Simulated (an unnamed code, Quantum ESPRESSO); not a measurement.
# Cd(0001), 6 layers: vacuum level and surface dipole, part 2 of 6

Aim: the work function of each face of Cd(0001), 6 layers, and how it moves with functional, pseudopotentials and boundary condition.

Quantum ESPRESSO 7.5; plane-wave DFT, PBE, GBRV ultrasoft pseudopotentials; geometry and cross-check by the unnamed code with PAW datasets.

So far. Step 2 (Relaxation with the unnamed code): The relaxation lowers the energy by 5 meV an atom. Held were the atoms numbered 3 and 4; the forces quoted are those on the free ones.

**3. Ground state**

One self-consistent run gives the Fermi level and the density from which pp.x builds the potential.

Level of this step: plane-wave DFT, PBE, GBRV ultrasoft pseudopotentials (Quantum ESPRESSO 7.5).

The input, scf.in:

```
&control
  prefix = 'scf'
  outdir = './out'
  pseudo_dir = './pseudo'
  calculation = 'scf'
  tprnfor = .true.
/
&system
  ibrav = 0
  nat = 6
  ntyp = 1
  ecutwfc = 40
  ecutrho = 200
  occupations = 'smearing'
  smearing = 'mv'
  degauss = 0.02
/
&electrons
  conv_thr = 1e-07
  mixing_beta = 0.4
  electron_maxstep = 120
  mixing_mode = 'local-TF'
/
ATOMIC_SPECIES
  Cd  112.4140  cd_pbe_v1.uspp.F.UPF
CELL_PARAMETERS angstrom
  2.98000000001292 0.00000000000000 0.00000000000000
  1.49000000000646 2.58075570328881 0.00000000000000
  0.00000000000000 0.00000000000000 30.05070000000000
ATOMIC_POSITIONS crystal
  Cd  0.666666666667 0.666666666667 0.257341309418
  Cd  -0.000000000000 0.000000000000 0.354467647103
  Cd  0.666666666667 0.666666666667 0.453243352100
  Cd  0.000000000000 0.000000000000 0.546756647900
  Cd  0.666666666667 0.666666666667 0.645532352976
  Cd  -0.000000000000 0.000000000000 0.742658679315
K_POINTS automatic
  12 12 1 0 0 0
```

Run with:

```bash
$ OMP_NUM_THREADS=1 mpirun -n 4 pw.x -nk 4 -in scf.in > scf.out
```

Log:

```text
Program PWSCF v.7.5 starts
[citation notice left out]

     Parallel version (MPI & OpenMP), running on       4 processor cores
     Number of MPI processes:                 4
     Threads/MPI process:                     1

     MPI processes distributed on     1 nodes
[...]
Current dimensions of program PWSCF are:
     Max number of different atomic species (ntypx) = 10
     Max number of k-points (npk) =  40000
     Max angular momentum in pseudopotentials (lmaxx) =  4
     Message from routine setup:
     using ibrav=0 with symmetry is DISCOURAGED, use correct ibrav instead

     K-points division:     npool     =       4
     Subspace diagonalization in iterative solution of the eigenvalue problem:
     a serial algorithm will be used

     G-vector sticks info
     --------------------
     sticks:   dense  smooth     PW     G-vecs:    dense   smooth      PW
     Sum         433     349    121                74607    53437    9753

     Using Slab Decomposition

     bravais-lattice index     =            0
     lattice parameter (alat)  =       5.6314  a.u.
     unit-cell volume          =    1559.6040 (a.u.)^3
     number of atoms/cell      =            6
     number of atomic types    =            1
     number of electrons       =        72.00
     number of Kohn-Sham states=           43
     kinetic-energy cutoff     =      40.0000  Ry
     charge density cutoff     =     200.0000  Ry
     scf convergence threshold =      1.0E-07
     mixing beta               =       0.4000
     number of iterations used =            8  local-TF  mixing
     Exchange-correlation= SLA  PW   PBE  PBE
                           (   1   4   3   4   0   0   0)

     celldm(1)=   5.631384  celldm(2)=   0.000000  celldm(3)=   0.000000
     celldm(4)=   0.000000  celldm(5)=   0.000000  celldm(6)=   0.000000

     crystal axes: (cart. coord. in units of alat)
               a(1) = (   1.000000   0.000000   0.000000 )
               a(2) = (   0.500000   0.866025   0.000000 )
               a(3) = (   0.000000   0.000000  10.084128 )

     reciprocal axes: (cart. coord. in units 2 pi/alat)
               b(1) = (  1.000000 -0.577350  0.000000 )
               b(2) = (  0.000000  1.154701  0.000000 )
               b(3) = (  0.000000  0.000000  0.099166 )

     PseudoPot. # 1 for Cd read from file:
     ./pseudo/cd_pbe_v1.uspp.F.UPF
     Pseudo is Ultrasoft + core correction, Zval = 12.0
     Generated by new atomic code, or converted to UPF format
     Using radial grid of  889 points,  6 beta functions with:
                l(1) =   0
                l(2) =   0
                l(3) =   1
                l(4) =   1
                l(5) =   2
                l(6) =   2
     Q(r) pseudized with  6 coefficients,  rinner =    1.000   1.000   1.000
                                                       1.000   1.000

     atomic species   valence    mass     pseudopotential
     Cd               12.00   112.41400     Cd( 1.00)

     12 Sym. Ops., with inversion, found ( 6 have fractional translation)

   Cartesian axes

     site n.     atom                  positions (alat units)
         1        Cd     tau(   1) = (   1.0000000   0.5773503   2.5950626  )
         2        Cd     tau(   2) = (   0.0000000   0.0000000   3.5744970  )
         3        Cd     tau(   3) = (   1.0000000   0.5773503   4.5705638  )
         4        Cd     tau(   4) = (   0.0000000   0.0000000   5.5135638  )
         5        Cd     tau(   5) = (   1.0000000   0.5773503   6.5096306  )
         6        Cd     tau(   6) = (   0.0000000   0.0000000   7.4890648  )

     number of k points=    19  Marzari-Vanderbilt smearing, width (Ry)=  0.0200
                       cart. coord. in units 2pi/alat
        k(    1) = (   0.0000000   0.0000000   0.0000000), wk =   0.0138889
        k(    2) = (   0.0000000   0.0962250   0.0000000), wk =   0.0833333
        k(    3) = (   0.0000000   0.1924501   0.0000000), wk =   0.0833333
        k(    4) = (   0.0000000   0.2886751   0.0000000), wk =   0.0833333
        k(    5) = (   0.0000000   0.3849002   0.0000000), wk =   0.0833333
        k(    6) = (   0.0000000   0.4811252   0.0000000), wk =   0.0833333
        k(    7) = (   0.0000000  -0.5773503   0.0000000), wk =   0.0416667
        k(    8) = (   0.0833333   0.1443376   0.0000000), wk =   0.0833333
        k(    9) = (   0.0833333   0.2405626   0.0000000), wk =   0.1666667
        k(   10) = (   0.0833333   0.3367877   0.0000000), wk =   0.1666667
[...]
k(   19) = (   0.3333333  -0.5773503   0.0000000), wk =   0.0277778

     Dense  grid:    74607 G-vectors     FFT dimensions: (  27,  27, 256)

     Smooth grid:    53437 G-vectors     FFT dimensions: (  24,  24, 240)

     Check: negative core charge=   -0.000001

     Initial potential from superposition of free atoms

     starting charge      68.9998, renormalised to      72.0000

     negative rho (up, down):  1.373E-01 0.000E+00
     Starting wfcs are   54 randomized atomic wfcs

     Self-consistent Calculation

     iteration #  1     ecut=    40.00 Ry     beta= 0.40
     Davidson diagonalization with overlap
     ethr =  1.00E-02,  avg # of iterations =  4.2

     negative rho (up, down):  1.328E-01 0.000E+00

     total energy              =    -688.40447512 Ry
     estimated scf accuracy    <       0.98886900 Ry

     iteration #  2     ecut=    40.00 Ry     beta= 0.40
[...]
negative rho (up, down):  1.390E-01 0.000E+00

[...]
total energy              =    -688.25349486 Ry
     estimated scf accuracy    <       0.39049211 Ry

     iteration #  3     ecut=    40.00 Ry     beta= 0.40
[...]
negative rho (up, down):  1.518E-01 0.000E+00

[...]
total energy              =    -688.33343477 Ry
     estimated scf accuracy    <       0.02053614 Ry

     iteration #  4     ecut=    40.00 Ry     beta= 0.40
[...]
negative rho (up, down):  1.724E-01 0.000E+00

[...]
total energy              =    -688.33370171 Ry
     estimated scf accuracy    <       0.00970838 Ry

     iteration #  5     ecut=    40.00 Ry     beta= 0.40
[...]
negative rho (up, down):  1.582E-01 0.000E+00

[...]
total energy              =    -688.33239310 Ry
     estimated scf accuracy    <       0.00760154 Ry

     iteration #  6     ecut=    40.00 Ry     beta= 0.40
[...]
negative rho (up, down):  1.472E-01 0.000E+00

[...]
total energy              =    -688.33248186 Ry
     estimated scf accuracy    <       0.00320784 Ry

     iteration #  7     ecut=    40.00 Ry     beta= 0.40
[...]
negative rho (up, down):  1.379E-01 0.000E+00

[...]
total energy              =    -688.33226804 Ry
     estimated scf accuracy    <       0.00141982 Ry

     iteration #  8     ecut=    40.00 Ry     beta= 0.40
[...]
negative rho (up, down):  1.387E-01 0.000E+00

[...]
total energy              =    -688.33252204 Ry
     estimated scf accuracy    <       0.00040063 Ry

     iteration #  9     ecut=    40.00 Ry     beta= 0.40
[...]
negative rho (up, down):  1.348E-01 0.000E+00

[...]
total energy              =    -688.33249231 Ry
     estimated scf accuracy    <       0.00013256 Ry

     iteration # 10     ecut=    40.00 Ry     beta= 0.40
[...]
negative rho (up, down):  1.340E-01 0.000E+00

[...]
total energy              =    -688.33250276 Ry
     estimated scf accuracy    <       0.00003021 Ry

     iteration # 11     ecut=    40.00 Ry     beta= 0.40
[...]
negative rho (up, down):  1.342E-01 0.000E+00

[...]
total energy              =    -688.33249790 Ry
     estimated scf accuracy    <       0.00001860 Ry

     iteration # 12     ecut=    40.00 Ry     beta= 0.40
[...]
negative rho (up, down):  1.341E-01 0.000E+00

[...]
total energy              =    -688.33249843 Ry
     estimated scf accuracy    <       0.00000268 Ry

     iteration # 13     ecut=    40.00 Ry     beta= 0.40
[...]
negative rho (up, down):  1.340E-01 0.000E+00

[...]
End of self-consistent calculation

          k = 0.0000 0.0000 0.0000 (  6703 PWs)   bands (ev):

    -4.9778  -4.8664  -4.8049  -4.7840  -4.6697  -4.6689  -4.3946  -4.3946
    -4.3706  -4.3706  -4.2726  -4.2726  -4.2718  -4.2718  -4.1545  -4.1545
    -4.1545  -4.1545  -3.8166  -3.8166  -3.7082  -3.7082  -3.6757  -3.6471
    -3.6471  -3.6308  -3.6308  -3.5194  -3.5194  -3.5190  -3.5190  -3.1509
    -2.6223  -1.6175  -0.5949   0.6880   2.4721   4.0739   5.7370   7.4856
     8.0469   8.9393   9.0582

          k = 0.0000 0.0962 0.0000 (  6679 PWs)   bands (ev):

    -4.9070  -4.7952  -4.7342  -4.7152  -4.6003  -4.5999  -4.4208  -4.3958
    -4.3320  -4.3094  -4.2988  -4.2973  -4.2106  -4.2099  -4.1802  -4.1801
    -4.0928  -4.0928  -3.8860  -3.8344  -3.8112  -3.7250  -3.7197  -3.7129
    -3.6590  -3.6376  -3.6148  -3.6043  -3.5261  -3.5255  -3.4866  -2.9728
    -2.4385  -1.4425  -0.4305   0.8208   2.7111   4.2687   5.9166   7.6457
     8.2059   9.1040   9.2180

          k = 0.0000 0.1925 0.0000 (  6692 PWs)   bands (ev):

    -4.7903  -4.6842  -4.6209  -4.6060  -4.4893  -4.4875  -4.4662  -4.4052
    -4.3271  -4.3140  -4.1953  -4.1922  -4.1578  -4.1398  -4.0487  -4.0390
    -4.0373  -3.9706  -3.9230  -3.9217  -3.9027  -3.8865  -3.8759  -3.7714
    -3.7676  -3.7508  -3.6896  -3.6554  -3.5450  -3.5436  -2.9956  -2.4656
    -1.9220  -0.9376   0.0495   1.2264   3.3903   4.8408   6.4442   8.1193
     8.6814   9.5916   9.6919

          k = 0.0000 0.2887 0.0000 (  6688 PWs)   bands (ev):

    -4.8489  -4.7500  -4.6811  -4.6692  -4.5452  -4.5450  -4.4248  -4.4176
    -4.2678  -4.2493  -4.1720  -4.1625  -4.0818  -4.0370  -3.9680  -3.9387
    -3.9245  -3.9182  -3.8993  -3.8877  -3.8796  -3.8024  -3.7933  -3.7912
    -3.7363  -3.6868  -3.6588  -3.6543  -3.5700  -3.5672  -2.0808  -1.5777
    -1.0515  -0.0968   0.8527   1.9407   4.4273   5.7533   7.2861   8.8827
     9.4667  10.3739  10.4507

          k = 0.0000 0.3849 0.0000 (  6650 PWs)   bands (ev):

    -4.9796  -4.8853  -4.8139  -4.8054  -4.6798  -4.6771  -4.5879  -4.5171
    -4.4087  -4.3397  -4.2131  -4.1638  -4.0552  -4.0100  -3.9080  -3.8655
    -3.8210  -3.7976  -3.7961  -3.7277  -3.7276  -3.7273  -3.6287  -3.6256
    -3.5998  -3.5972  -3.5151  -3.5143  -3.4051  -3.4050  -0.7506  -0.2802
     0.2138   1.1167   2.0182   3.0176   5.7353   6.9368   8.2039   8.3118
     8.6533   9.1535   9.6304

          k = 0.0000 0.4811 0.0000 (  6668 PWs)   bands (ev):

    -5.0833  -4.9911  -4.9192  -4.9107  -4.7866  -4.7809  -4.7166  -4.6245
    -4.5291  -4.4445  -4.2972  -4.2546  -4.0491  -3.9611  -3.8958  -3.8245
    -3.7867  -3.7436  -3.6781  -3.6660  -3.6264  -3.6163  -3.5770  -3.5708
    -3.4309  -3.4194  -3.3191  -3.3189  -3.2059  -3.2059   0.9524   1.3929
     1.8505   2.6788   3.5083   4.3449   5.7326   6.0867   6.5026   7.1500
     7.2188   8.1088   8.3404

[...]
the Fermi energy is     4.9521 ev

!    total energy              =    -688.33249973 Ry
     estimated scf accuracy    <       0.00000009 Ry
     smearing contrib. (-TS)   =      -0.00090036 Ry
     internal energy E=F+TS    =    -688.33159937 Ry

     The total energy is F=E-TS. E is the sum of the following terms:
     one-electron contribution =   -4164.42458383 Ry
     hartree contribution      =    2137.92172755 Ry
     xc contribution           =    -236.15386614 Ry
     ewald contribution        =    1574.32512305 Ry

     convergence has been achieved in  13 iterations

     negative rho (up, down):  1.340E-01 0.000E+00

     Forces acting on atoms (cartesian axes, Ry/au):

     atom    1 type  1   force =     0.00000000   -0.00000000   -0.00005900
     atom    2 type  1   force =     0.00000000    0.00000000   -0.00019215
     atom    3 type  1   force =     0.00000000    0.00000000   -0.00515783
     atom    4 type  1   force =     0.00000000    0.00000000    0.00515783
     atom    5 type  1   force =    -0.00000000   -0.00000000    0.00019215
     atom    6 type  1   force =     0.00000000    0.00000000    0.00005900

     Total force =     0.007300     Total SCF correction =     0.001362
     SCF correction compared to forces is large: reduce conv_thr to get better values

[...]
=------------------------------------------------------------------------------=
   JOB DONE.
=------------------------------------------------------------------------------=
```

Read from the output:

```
free energy  : -9365.2408 eV
Fermi energy : 4.952 eV
```

The run needed 13 iterations to bring the estimated error under 1e-07 Ry; the largest force on any atom, held or free, is 0.13 eV/Å.

**4. Potential by pp.x**

plot_num = 11 writes the bare and Hartree potential. It leaves out exchange and correlation, which fade slowly, so it flattens close to the surface.

The input, pot.in:

```
&inputpp
  prefix = 'scf'
  outdir = './out'
  filplot = 'pot.dat'
  plot_num = 11
/
```

Run with:

```bash
$ OMP_NUM_THREADS=1 mpirun -n 4 pp.x -in pot.in > pot.out
```

Log:

```text
[banner, memory and clock lines left out]
Program POST-PROC v.7.5 starts

          URL

     ./out/scf.save/

     IMPORTANT: XC functional enforced from input :
     Exchange-correlation= PBE
                           (   1   4   3   4   0   0   0)
     Any further DFT definition will be discarded
     Please, verify this is what you really want

     Check: negative core charge=   -0.000001

     negative rho (up, down):  1.340E-01 0.000E+00

     Calling punch_plot, plot_num =  11
     Writing data to file  pot.dat
     Message from routine chdens:
     namelist plot not found or invalid, exiting
```

Numbers from this step:

- work function of the upper face: 3.786 eV
- slope of the potential above: 7.16e-4 eV/Å
- upper vacuum line continued to the top atoms, over the Fermi level: 3.782 eV
- work function of the lower face: 3.786 eV
- slope of the potential below: -4.52e-4 eV/Å
- lower vacuum line continued to the bottom atoms, over the Fermi level: 3.783 eV

The potential energy, planar mean oscillates, so the rows of the table below give means over windows of 2.93 Å about each position, cut where the curve ends. Its maxima inside the range that stand out by 2 % of the span (Å: eV): 9.2: 1.48, 12.1: 1.58, 15.0: 1.05, 18.0: 1.58, 20.9: 1.48. Its minima: 7.7: -14.0, 10.7: -14.1, 13.6: -14.3, 16.4: -14.3, 19.4: -14.1, 22.3: -14.0.

Electrostatic potential energy of an electron; zero at the Fermi level. Table of potential energy, planar mean by z; means over each step:

| z (Å) | potential energy, planar mean (eV) |
| --- | --- |
| 1.47 | 3.79 |
| 4.40 | 3.72 |
| 7.33 | -5.11 |
| 10.26 | -5.57 |
| 13.19 | -5.61 |
| 16.12 | -5.77 |
| 19.05 | -5.54 |
| 21.98 | -5.47 |
| 24.91 | 3.37 |
| 27.84 | 3.79 |

Electrostatic potential energy in the ca plane at fractional y = 0.000, with atoms of Cd within 0.2 Å of it. With pseudopotentials it is smooth inside the atoms' cores, unlike the true potential.

Ten even steps from '0' (-40 eV) to '9' (4 eV), each cell a mean:
```
26899999999840002699999999985100268999999999
57999888899863225899988889997422479999999999
89998766789987678999876679998766899999999999
99998644689999889999864578999988999999999999
89998755789998888999865578999888899999999999
68999877899975346899987789998544689999999999
37999988999851003799998899986200369999999999
15899999999830001699999999984000158999999999
```
Columns run along c (16.0 Å, from fractional 0.38 to 0.91 of the cell; values clipped at the 3rd and 97th percentile), rows up along a (3.0 Å). Atoms in or near the plane, at fractional coordinates: Cd at (0.55, 0.00), Cd at (0.74, 0.00).

The vacuum is flat to 0.7 meV/Å, so its level is well defined. Inside the slab the curve depends on the local part of the pseudopotentials; only the vacuum level has a meaning of its own.

**5. Macroscopic average**

average.x takes the planar mean and smooths it over a window of one repeat.

The input, avg.in:

```
1
pot.dat
1.0
428
3
5.3103949719
```

Run with:

```bash
$ OMP_NUM_THREADS=1 average.x < avg.in > avg.out
```

Log:

```text
[banner, memory and clock lines left out]
Program AVERAGE v.7.5 starts

          URL

     Reading header from file  pot.dat
     Reading data from file  pot.dat
     Output written to file avg.dat

[...]
```

Read from the output:

```
average.x's running mean inside the slab, on the run's own zero                  : -0.8050 eV
mean potential by an exact Fourier window inside the slab, on the run's own zero : -0.8001 eV
```

The potential energy (planar mean) oscillates, so the rows of the table below give means over windows of 2.91 Å about each position, cut where the curve ends. Its maxima inside the range that stand out by 2 % of the span (Å: eV): 9.2: 1.49, 12.1: 1.59, 15.0: 1.05, 17.9: 1.59, 20.9: 1.45. Its minima: 7.7: -14.0, 10.7: -14.1, 13.6: -14.3, 16.4: -14.3, 19.4: -14.1, 22.3: -14.0.

Electrostatic potential energy of an electron; zero at the Fermi level; window 2.8101 Å. The potential energy by z; means over each step:

| z (Å) | planar mean (eV) | running mean (eV) |
| --- | --- | --- |
| 1.46 | 3.79 | 3.79 |
| 4.37 | 3.72 | 3.51 |
| 7.28 | -5.09 | -3.90 |
| 10.19 | -5.60 | -5.56 |
| 13.10 | -5.62 | -5.62 |
| 16.01 | -5.86 | -5.92 |
| 18.91 | -5.56 | -5.50 |
| 21.83 | -5.52 | -5.33 |
| 24.73 | 3.17 | 1.97 |
| 27.65 | 3.79 | 3.78 |

Where the running mean is not flat inside, average.x's window, rounded to the grid, doesn't match the spacings there.

**6. Valence density**

The density shows how far the electrons spill into the vacuum.

The input, rho.in:

```
&inputpp
  prefix = 'scf'
  outdir = './out'
  filplot = 'rho.dat'
  plot_num = 0
/
```

Run with:

```bash
$ OMP_NUM_THREADS=1 mpirun -n 4 pp.x -in rho.in > rho.out
```

Log:

```text
[banner, memory and clock lines left out]
Program POST-PROC v.7.5 starts

          URL

     ./out/scf.save/

     IMPORTANT: XC functional enforced from input :
     Exchange-correlation= PBE
                           (   1   4   3   4   0   0   0)
     Any further DFT definition will be discarded
     Please, verify this is what you really want

     Check: negative core charge=   -0.000001

     negative rho (up, down):  1.340E-01 0.000E+00

     Calling punch_plot, plot_num =   0
     Writing data to file  rho.dat
     Message from routine chdens:
     namelist plot not found or invalid, exiting
```

Numbers from this step:

```
electrons by integration : 72.00 e
```

The valence density, planar mean oscillates, so the rows of the table below give means over windows of 2.93 Å about each position, cut where the curve ends. Its maxima inside the range that stand out by 2 % of the span (Å: e/Å³): 7.9: 1.24, 10.8: 1.24, 13.5: 1.23, 16.6: 1.23, 19.3: 1.24, 22.2: 1.24. Its minima: 9.2: 0.0925, 12.1: 0.0883, 15.0: 0.106, 18.0: 0.0883, 20.9: 0.0925.

Mean over planes. Valence density, planar mean against z; means over each step:

| z (Å) | valence density, planar mean (e/Å³) |
| --- | --- |
| 1.47 | 2.3e-6 |
| 4.40 | 0.00214 |
| 7.33 | 0.515 |
| 10.26 | 0.533 |
| 13.19 | 0.531 |
| 16.12 | 0.537 |
| 19.05 | 0.531 |
| 21.98 | 0.531 |
| 24.91 | 0.0139 |
| 27.84 | 1.3e-5 |

Valence density in the ca plane at fractional y = 0.000, with atoms of Cd within 0.2 Å of it. It is the smooth field of the valence electrons, not physical close to the nuclei.

Values in e/Å³, 5 rows by 16 columns, each cell a mean:
```
0.9 0.1 0.2 0.1 1.3 4.1 0.4 0.1 0.2 0.1 1.8 3.7 0.2 0.0 0.0 0.0
0.2 0.1 0.5 0.2 0.2 0.6 0.1 0.2 0.4 0.1 0.3 0.6 0.1 0.0 0.0 0.0
0.1 0.2 0.7 0.2 0.1 0.2 0.1 0.3 0.7 0.1 0.1 0.2 0.1 0.0 0.0 0.0
0.3 0.1 0.3 0.2 0.4 1.4 0.2 0.2 0.3 0.1 0.6 1.3 0.1 0.0 0.0 0.0
1.3 0.1 0.2 0.1 1.8 4.0 0.5 0.1 0.2 0.1 2.4 3.6 0.3 0.0 0.0 0.0
```
Columns run along c (16.0 Å, from fractional 0.38 to 0.91 of the cell), rows up along a (3.0 Å). Atoms in or near the plane, at fractional coordinates: Cd at (0.55, 0.00), Cd at (0.74, 0.00).

The density integrates to 72.000 electrons, as the 72 of the input ask.

(Continued in part 3 of 6.)

[Logs are printed without paths, hosts, clocks, repeated set-up lines and the standing remarks that a program may print on its own settings, such as how far it seeks lower states.]

[Hosts, paths, dates, database ids (printed as entryN), source tags and the programs' standing remarks are cut or masked in the printed files.]

[Maps of the electrostatic potential energy from the unnamed code leave out the sawtooth potential of an applied field or a dipole correction, so their vacuum need not be flat; planar profiles and work functions include it.]
